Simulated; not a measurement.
**ScAlN2 (wurtzite [0001] superlattice) (P3m1): converging the G0W0 gap**

Wanted: a G0W0 gap for ScAlN2 (wurtzite [0001] superlattice) (P3m1) that is converged in bands and cutoff, or an estimate of the limit.

Method: G0W0 on PBEsol, plane waves, PAW; PAW set soft_1.

The structure was built from a prototype and need not be the compound's stable phase.

**1. The structure**

It takes space group P3m1 (No. 156, trigonal). Conventional cell: a = 3.328 Å, b = 3.328 Å, c = 5.100 Å, α = 90.00°, β = 90.00°, γ = 120.00°. Al has 4 N at 1.88 to 1.98 Å nearest. Nearest to N lie 1 Al at 1.88 Å and 3 Sc at 2.01 Å. Nearest to Sc lie 4 N at 2.01 to 2.15 Å. Nearest to N lie 3 Al at 1.98 Å and 1 Sc at 2.15 Å. It derives from AlN. Farther neighbours and most contacts between anions are not listed.

The structure was relaxed with PBEsol. The runs that relaxed it are not among those shown.

**2. 32 empty bands, screening to 44 eV**

Now the one-shot GW correction: screening in the RPA, then the self-energy of the levels asked for. This step takes PAW set soft_1 files.

Contents of input.yaml:

```yaml
crystal:
  lattice:
    - [3.32785183, 0.0, 0.0]
    - [-1.663925915, 2.8820042248, 0.0]
    - [0.0, 0.0, 5.1004472896]
  atoms:
    - { symbol: Al, position: [0.3333333333, 0.6666666667, 0.0484213202] }
    - { symbol: "N", position: [0.3333333333, 0.6666666667, 0.4174526735] }
    - { symbol: Sc, position: [0.6666666667, 0.3333333333, 0.5353816109] }
    - { symbol: "N", position: [0.6666666667, 0.3333333333, 0.9559789376] }
kpoints:
  mp_grid: { grid: [6, 6, 4] }
hamiltonian:
  xc: pbesol
  pseudopotentials: { kind: paw, paw: { folder: soft_1 }, xc_functional: pbe }
scf:
  occupations: { method: fixed }
gw:
  n_empty_bands: 32
  ecut_chi: 44
  qp_bands: [v2, c2]
  qp_kpoints: band_edges
  screening: { model: contour_deformation }
```

Launch:

```sh
> dft run input.yaml --threads 8 --pin off --max-ram 17510MiB --backend cpu --events-out ev --progress --plain --runs-dir out
```

Numbers of over 12 decimals in the logs are rounded to 6 here.

Log:

```text
Engine: dft, aarch64-unknown-linux-gnu
Pseudopotentials: kind: paw
Pseudopotential: Al, paw, valence charge 3, recommended cutoff 420 eV (normal), soft_1/Al.paw
Pseudopotential: N, paw, valence charge 5, recommended cutoff 420 eV (normal), soft_1/N.paw
Pseudopotential: Sc, paw, valence charge 11, recommended cutoff 420 eV (normal), soft_1/Sc.paw
Functional definition: PBEsol
  exchange = pbesol_x
  correlation = pbesol_c
Crystal: 4 atoms, lattice volume = 48.918 Å³
Basis set: ecut = 420 eV, 953 PW (Γ)
Bands: 16, of which v1, the nominal top of the filled ones, is band 12 counted from 1 (11 counted from 0)
Symmetry: 6 space group operations
Space group: P3m1 (ITA 156), of the structure as read, at distance tolerance 3.7e-5 Å
k-points: 24 of 144 (time reversal used)
Non-local potential: Al, projectors of the file, l = 0: 2, l = 1: 2, l = 2: 1
Non-local potential: N, projectors of the file, l = 0: 2, l = 1: 2, l = 2: 1
Non-local potential: Sc, projectors of the file, l = 0: 3, l = 1: 2, l = 2: 3, l = 3: 1
PAW form: soft (Blöchl's): semilocal exchange-correlation on the pseudo side does not see the compensation charge
PAW frozen core: Al, regenerated for the run's functional, and the local potential with it (the file was generated under x = pbe(κ = 0.804, μ = 0.219515), c = pbe(β = 0.066725))
PAW frozen core: N, regenerated for the run's functional, and the local potential with it (the file was generated under x = pbe(κ = 0.804, μ = 0.219515), c = pbe(β = 0.066725))
PAW frozen core: Sc, regenerated for the run's functional, and the local potential with it (the file was generated under x = pbe(κ = 0.804, μ = 0.219515), c = pbe(β = 0.066725))
PAW one-centre angular grid: Al, 110 points (default); XC on 64 Gauss nodes
PAW one-centre angular grid: N, 110 points (default); XC on 64 Gauss nodes
PAW one-centre angular grid: Sc, 590 points (default); XC on 64 Gauss nodes
Initial density: superposition of atomic densities (chi_scale 0.1, normalization cell, long waves kept (reshape's long-wave potential 0.05 eV rms))
Initial wavefunctions: pseudopotential atomic-orbital guess
Functional: x = pbesol(κ = 0.804, μ = 0.123457), c = pbesol(β = 0.046)
SCF iter   1: F=—  HF=-3401.147162 eV  |F-HF|=—  |Δ(HF+E_count)|=         —  Δρ=9.56e-2  dr2=6.89e0  ethr=3.10e-3  ⟨swp⟩=4.0  Hψ=1669  notcnv=0  defer=21
preconditioner: auto → none  [insulator: Δε(μ)=2.602 eV  Ē_g=9.520 eV  n_scr=8 (ndim 8)  ℏωp=21.2 eV  f_vac=0.000  ε∞_Penn≈6.0]
SCF iter   2: F=—  HF=-3399.395221 eV  |F-HF|=—  |Δ(HF+E_count)|=    1.75e0  Δρ=7.13e-2  dr2=2.03e0  ethr=3.10e-3  ⟨swp⟩=3.7  Hψ=1125  notcnv=0  defer=33
SCF iter   3: F=—  HF=-3399.016829 eV  |F-HF|=—  |Δ(HF+E_count)|=   3.78e-1  Δρ=2.50e-2  dr2=3.65e-1  ethr=3.10e-3  ⟨swp⟩=2.0  Hψ=809  notcnv=0  defer=17
SCF iter   4: F=—  HF=-3398.948398 eV  |F-HF|=—  |Δ(HF+E_count)|=   6.84e-2  Δρ=1.07e-2  dr2=3.59e-2  ethr=1.52e-3  ⟨swp⟩=2.0  Hψ=567  notcnv=0  defer=36
SCF iter   5: F=—  HF=-3398.946229 eV  |F-HF|=—  |Δ(HF+E_count)|=   2.17e-3  Δρ=3.55e-3  dr2=4.69e-3  ethr=1.50e-4  ⟨swp⟩=2.2  Hψ=645  notcnv=0  defer=43
SCF iter   6: F=—  HF=-3398.945580 eV  |F-HF|=—  |Δ(HF+E_count)|=   6.49e-4  Δρ=7.69e-4  dr2=3.52e-4  ethr=1.96e-5  ⟨swp⟩=2.3  Hψ=604  notcnv=0  defer=44
SCF iter   7: F=—  HF=-3398.945528 eV  |F-HF|=—  |Δ(HF+E_count)|=   5.17e-5  Δρ=3.13e-4  dr2=2.10e-5  ethr=1.47e-6  ⟨swp⟩=2.0  Hψ=523  notcnv=0  defer=36
SCF iter   8: F=—  HF=-3398.945530 eV  |F-HF|=—  |Δ(HF+E_count)|=   1.95e-6  Δρ=6.95e-5  dr2=1.21e-6  ethr=8.76e-8  ⟨swp⟩=2.0  Hψ=617  notcnv=0
SCF iter   9: F=-3398.945531 eV  HF=-3398.945531 eV  |F-HF|=2.78e-8  |Δ(HF+E_count)|=   4.58e-7  Δρ=1.52e-5  dr2=3.71e-8  ethr=4.17e-10  ⟨swp⟩=3.2  Hψ=1632  notcnv=0
SCF 1 converged in 9 iterations: F = -3398.945531 eV  dr2 = 3.71e-8
  greatest PAW one-centre occupation: 0.998 electrons in one spin orbital (limit 2), on the Sc atom at site 2 (counted from 0), in its partial waves of l = 0
NSCF: frozen V_eff on 24 k-points
G₀W₀ screening: q 1/24
[... further progress lines ...]
SCF converged after 9 iterations
Free energy (F): -3398.945531 eV
Harris-Foulkes:  -3398.945531 eV  (|F-HF|=2.78e-8)
Internal energy: -3398.945531 eV  (E = F + TS)
E sigma→0 (E₀):  -3398.945531 eV
Fermi energy:    7.698111 eV
--- Per-component energies (eV) ---
  E_band       = -130.004087
  E_kinetic    = 493.420829
  E_local      = -1366.399693  (includes V_loc(G=0)·N_el)
  E_nonlocal   = 220.849850
  E_hartree    = 512.361033
  E_xc         = -243.045542
  E_vxc        = -288.048707  (∫ρ·V_xc dr)
  E_paw        = -1669.046090  (= ΣΔE_a)
  E_vpaw       = -214.551565  (= ΣTr[D̂ρ^β])
  E_aug_tail   = 0.001834  (compensation charges beyond the density's cutoff)
  E_ewald      = -1347.292114
  E_core_change = 0.204362  (= ΣΔE_core)
  E_smearing   = -0.000000  (= −TS)
  E_closure    = -0.000000  (closes the sum)
  Σ components = -3398.945531   (vs F -3398.945531, Δ=0.00e0)
--- Band table (eV; the first three rows and the last of 24) ---
  k-point 0: bands = [... 8 lower, 6.2077, 7.0703, 7.0703, 7.5098, 10.9587, 12.8207, 12.8207, 14.5235]
  k-point 1: bands = [... 8 lower, 6.1769, 6.8775, 7.0704, 7.0704, 11.6614, 13.0062, 13.0062, 14.7170]
  k-point 2: bands = [... 8 lower, 6.1460, 6.2978, 7.0709, 7.0709, 12.5926, 13.2023, 13.2023, 13.9338]
  k-point 23: bands = [... 8 lower, 5.5616, 6.5604, 6.9864, 7.6981, 10.9557, 12.4467, 13.5189, 14.7819]
--- G₀W₀: contour deformation, 6 samples at zero and on the imaginary axis and 2 off it, 144 q-points, 32 empty bands' worth ---
  eigenvalues of the whole cell's RPA ε∞ on this k-mesh (on a slab, of 1 + 4πα/V) = 5.8140, 5.8244, 5.8244; static W/v taken at q = 0 is 0.171785
  gw.qp_kpoints: band_edges: 23 of 24 stored k-points solved, in 2 passes; an edge of the gap read off the rows below is read off those points alone
    valence top: of the k-points left out ik 5 came nearest to being solved in a further pass, in band 12 (counted from 1, as in the quasiparticle table): it holds the edge there only if its correction is more favourable than any solved in that band by at least 0.626 eV; those differ by 0.264 eV
    conduction bottom: of the k-points left out ik 5 came nearest to being solved in a further pass, in band 13 (counted from 1, as in the quasiparticle table): it holds the edge there only if its correction is more favourable than any solved in that band by at least 1.629 eV; those differ by 0.985 eV
  `?` marks the rows in doubt; gw_qp.tsv's column doubts and the gw_qp event give each row's grounds
    ik  band        ε_KS         Σx   Σc(E_QP)       V_xc       Z   E_QP_lin       E_QP  E_QP is
     0    11      7.0703   -20.7618     3.7766   -16.9807  0.7651     7.0659     7.0659  root
     0    12      7.5098   -21.0496     3.7196   -17.5304  0.7592     7.7097     7.7102  root
     0    13     10.9587    -8.9184    -3.5688   -13.3313  0.8108    11.8098    11.8029  root
     0    14     12.8207   -10.2931    -6.1252   -18.5308  0.7494    15.0474    14.9332  root ?
     1    11      7.0704   -20.7104     3.7443   -16.9771  0.7646     7.0813     7.0813  root
     1    12      7.0704   -20.7104     3.7443   -16.9771  0.7646     7.0813     7.0813  root
     1    13     11.6614    -9.4544    -3.5722   -14.0335  0.8034    12.6792    12.6684  root
     1    14     13.0062   -10.5399    -6.2128   -18.8843  0.7447    15.2621    15.1377  root ?
     2    11      7.0709   -20.6690     3.7164   -16.9783  0.7642     7.0966     7.0966  root
     2    12      7.0709   -20.6690     3.7164   -16.9783  0.7642     7.0966     7.0966  root
     2    13     12.5926    -9.5922    -3.6735   -14.3876  0.7959    13.7301    13.7145  root
     2    14     13.2023   -10.8088    -6.3221   -19.2812  0.7392    15.4910    15.3527  root ?
     3    11      6.9391   -20.7926     3.7761   -17.0499  0.7616     6.9724     6.9725  root
     3    12      7.5305   -21.0631     3.7371   -17.5106  0.7597     7.7147     7.7152  root
     3    13     12.1858    -9.7102    -4.2296   -15.3202  0.7873    13.5933    13.5662  root
     3    14     12.3903    -9.5812    -4.8366   -16.0530  0.7765    14.0726    14.0255  root
     4    11      7.0364   -20.8878     3.7593   -17.1978  0.7610     7.1057     7.1058  root
     4    12      7.2640   -20.7522     3.7392   -17.1125  0.7593     7.3634     7.3636  root
     4    13     12.3746    -9.3455    -4.6358   -15.4944  0.7822    13.9244    13.8877  root
     4    14     12.8412   -10.2829    -4.6887   -16.6101  0.7690    14.5322    14.4798  root
     6    11      6.9161   -20.6863     3.7494   -16.9705  0.7614     6.9497     6.9497  root
     6    12      7.2704   -20.7420     3.7469   -17.0913  0.7593     7.3665     7.3666  root
     6    13     12.1988    -9.3470    -4.6116   -15.4760  0.7811    13.7534    13.7162  root
     6    14     12.9395   -10.4776    -6.1226   -18.7164  0.7472    15.1736    15.0556  root ?
     7    11      7.0720   -21.2413     3.7321   -17.7409  0.7543     7.3030     7.3037  root
     7    12      7.4758   -20.7629     3.7231   -17.1411  0.7610     7.5770     7.5772  root
     7    13     11.5640    -9.2545    -4.6964   -15.6081  0.7827    13.2637    13.2212  root
     7    14     12.8692   -10.2950    -6.0073   -18.3946  0.7517    15.0707    14.9615  root ?
     8    11      7.2511   -21.3748     3.7700   -17.8012  0.7571     7.4471     7.4476  root
[...]
8    14     13.0014   -10.4519    -6.0830   -18.6435  0.7484    15.2271    15.1100  root ?
[...]
10    14     13.0834   -10.5601    -6.1815   -18.8715  0.7451    15.3373    15.2134  root ?
[...]
22    11      6.4718   -20.1225     3.8011   -16.2780  0.7533     6.4283     6.4284  root
    22    12      7.6937   -21.1987     3.6502   -17.7571  0.7607     7.9018     7.9023  root
    22    13     10.9692    -9.2706    -4.4133   -15.2515  0.7869    12.5712    12.5368  root
    22    14     12.8147   -10.2137    -5.2840   -17.3722  0.7599    14.7708    14.6893  root
    23    11      6.9864   -20.9939     3.8085   -17.2404  0.7597     7.0412     7.0413  root
    23    12      7.6981   -21.3528     3.6208   -18.0067  0.7598     7.9719     7.9729  root
    23    13     10.9557    -9.5427    -4.4143   -15.5819  0.7856    12.6178    12.5807  root
    23    14     12.4467    -9.3614    -5.2055   -16.3477  0.7705    14.2891    14.2275  root
```

Run time: 19 s. Hardware: 8 threads of Arm Neoverse N1, shared host; peak memory 0.37 GiB.

The column dr2 measures how far the density is from self-consistency, as an energy; F and HF (Harris–Foulkes) agree once it is small.

Numbers from this step:

* bands summed: 44
* RPA ε∞ on this mesh (eigenvalues): 5.814, 5.824, 5.824
* plane waves in the screening matrix: 35
* q-points in the mesh: 144
* G0W0 gap on the mesh: 3.830 eV
* k of the valence top: 0.3333, 0.3333, -0.5
* k of the conduction bottom: 0, 0, 0
* starting gap on the mesh: 3.258 eV
* Z at the valence top: 0.7598
* Z at the conduction bottom: 0.8108
* least direct G0W0 gap on the computed points: 4.093 eV

The gap on the mesh goes from 3.26 eV to 3.83 eV, a correction of +0.57 eV. Between the two edge states, bare exchange in place of the xc potential would open the gap by 7.76 eV, and correlation takes back 7.19 eV.

**3. 128 empty bands, screening to 110 eV**

Another rung: the empty bands reach about as high as the screening cutoff, so the two stay in balance.

input.yaml, as its differences from that of step 2:

```diff
@@ -18,4 +18,4 @@
 gw:
-  n_empty_bands: 32
-  ecut_chi: 44
+  n_empty_bands: 128
+  ecut_chi: 110.0
   qp_bands: [v2, c2]
```

Log:

```text
[...]
Crystal: 4 atoms, lattice volume = 48.918 Å³
Basis set: ecut = 420 eV, 953 PW (Γ)
Bands: 16, of which v1, the nominal top of the filled ones, is band 12 counted from 1 (11 counted from 0)
[... 1 set-up line as in the run before ...]
[...]
k-points: 24 of 144 (time reversal used)
[...]
SCF iter   1: F=—  HF=-3401.147162 eV  |F-HF|=—  |Δ(HF+E_count)|=         —  Δρ=9.56e-2  dr2=6.89e0  ethr=3.10e-3  ⟨swp⟩=4.0  Hψ=1669  notcnv=0  defer=21
[...]
SCF iter   9: F=-3398.945531 eV  HF=-3398.945531 eV  |F-HF|=2.78e-8  |Δ(HF+E_count)|=   4.58e-7  Δρ=1.52e-5  dr2=3.71e-8  ethr=4.17e-10  ⟨swp⟩=3.2  Hψ=1632  notcnv=0
SCF 1 converged in 9 iterations: F = -3398.945531 eV  dr2 = 3.71e-8
[...]
NSCF: frozen V_eff on 24 k-points
G₀W₀ screening: q 1/24
[... further progress lines ...]
SCF converged after 9 iterations
Free energy (F): -3398.945531 eV
[...]
Internal energy: -3398.945531 eV  (E = F + TS)
E sigma→0 (E₀):  -3398.945531 eV
Fermi energy:    7.698111 eV
[...]
--- Band table (eV; the first three rows and the last of 24) ---
  k-point 0: bands = [... 8 lower, 6.2077, 7.0703, 7.0703, 7.5098, 10.9587, 12.8207, 12.8207, 14.5235]
  k-point 1: bands = [... 8 lower, 6.1769, 6.8775, 7.0704, 7.0704, 11.6614, 13.0062, 13.0062, 14.7170]
  k-point 2: bands = [... 8 lower, 6.1460, 6.2978, 7.0709, 7.0709, 12.5926, 13.2023, 13.2023, 13.9338]
  k-point 23: bands = [... 8 lower, 5.5616, 6.5604, 6.9864, 7.6981, 10.9557, 12.4467, 13.5189, 14.7819]
[...]
bands read: the sum over 140 bands ends inside a degenerate multiplet in 2 slots, whose members it reads at an even weight; the widest, k=0: bands 140 to 141 (counted from 1) at 1/2 each
[...]
0    11      7.0703   -20.7618     3.2188   -16.9807  0.7555     6.5039     6.5082  root
     0    12      7.5098   -21.0496     3.1434   -17.5304  0.7492     7.1320     7.1340  root
     0    13     10.9587    -8.9184    -3.7993   -13.3313  0.8022    11.5758    11.5724  root
     0    14     12.8207   -10.2931    -6.6947   -18.5308  0.7435    14.4170    14.3636  root
     2    11      7.0709   -20.6690     3.1631   -16.9783  0.7547     6.5395     6.5433  root
     2    12      7.0709   -20.6690     3.1631   -16.9783  0.7547     6.5395     6.5433  root
     2    13     12.5926    -9.5922    -4.0430   -14.3876  0.7870    13.3516    13.3451  root
     2    14     13.2023   -10.8088    -6.8995   -19.2812  0.7328    14.8385    14.7752  root
[...]
23    11      6.9864   -20.9939     3.2815   -17.2404  0.7504     6.5111     6.5143  root
    23    12      7.6981   -21.3528     3.0510   -18.0067  0.7495     7.4019     7.4030  root
    23    13     10.9557    -9.5427    -4.9222   -15.5819  0.7794    12.0889    12.0727  root
    23    14     12.4467    -9.3614    -5.7263   -16.3477  0.7647    13.7345    13.7067  root
```

It took 79 s on 8 threads; peak memory 0.79 GiB; 8.7 min of CPU time.

Numbers from this step:

| Property | Result |
| --- | --- |
| bands summed | 140 |
| RPA ε∞ on this mesh (eigenvalues) | 5.683, 5.708, 5.708 |
| plane waves in the screening matrix | 123 |
| q-points in the mesh | 144 |
| G0W0 gap on the mesh | 4.169 eV |
| k of the valence top | 0.3333, 0.3333, -0.5 |
| k of the conduction bottom | 0, 0, 0 |
| starting gap on the mesh | 3.258 eV |
| Z at the valence top | 0.7495 |
| Z at the conduction bottom | 0.8022 |
| least direct G0W0 gap on the computed points | 4.438 eV |

Against the run with 6×6×4 mesh, 32 empty bands, screening to 44 eV, PAW set soft_1 files, the gap moves by +0.34 eV.

**4. Side by side**

Times are wall times on 8 threads of Arm Neoverse N1, shared host, good to a factor of about two.

```csv
mesh,files,frequency,bands summed,cutoff (eV),start (eV),G0W0 (eV),time,host memory (GiB)
6×6×4,PAW set soft_1,contour deformation,44,44,3.258,3.830,19 s,0.37
6×6×4,PAW set soft_1,contour deformation,140,110,3.258,4.169,79 s,0.79
```

The parts of the quasiparticle energy at the two band edges (eV; QP = start + Σx + Σc − Vxc):

```csv
run,edge,start,Σx,Σc,Vxc,Z,QP
44 bands,valence top,7.70,-21.35,3.62,-18.01,0.76,7.97
44 bands,conduction bottom,10.96,-8.92,-3.57,-13.33,0.81,11.80
140 bands,valence top,7.70,-21.35,3.05,-18.01,0.75,7.40
140 bands,conduction bottom,10.96,-8.92,-3.80,-13.33,0.80,11.57
```

**5. Summary of results**

```json
{
 "44 bands, 44 eV": "3.830 eV",
 "140 bands, 110 eV": "4.169 eV",
 "estimated limit in bands and cutoff": "4.32 eV",
 "mesh and start": "6×6×4, PBEsol"
}
```

A line in one over the bands through the two rungs gives 4.32 eV, +0.16 eV from the top rung; with two points alone it is an unchecked estimate. The rungs stand 0.49 eV (44 bands) and 0.16 eV (140 bands) from it. From 44 to 140 bands the gap moves by +0.34 eV while the time grows 4.2-fold. Σc changes by −0.57 eV at the valence top and −0.23 eV at the conduction bottom, so the valence edge carries most of the change.

[Paths, hosts, dates, memory and timing lines, banners, echoed tables and standing remarks are left out of the program output.]

[Logs are printed without paths, hosts, clocks, repeated set-up lines and the standing remarks that a program may print on its own settings, such as how far it seeks lower states.]

[Runs of the session that timed out or met a known fault of the program may be left out.]

[Cells called generated may have been cut or substituted from an entry of the Crystallography Open Database or the Materials Project.]

[Hosts, paths, dates, database ids (printed as entryN), source tags and the programs' standing remarks are cut or masked in the printed files.]
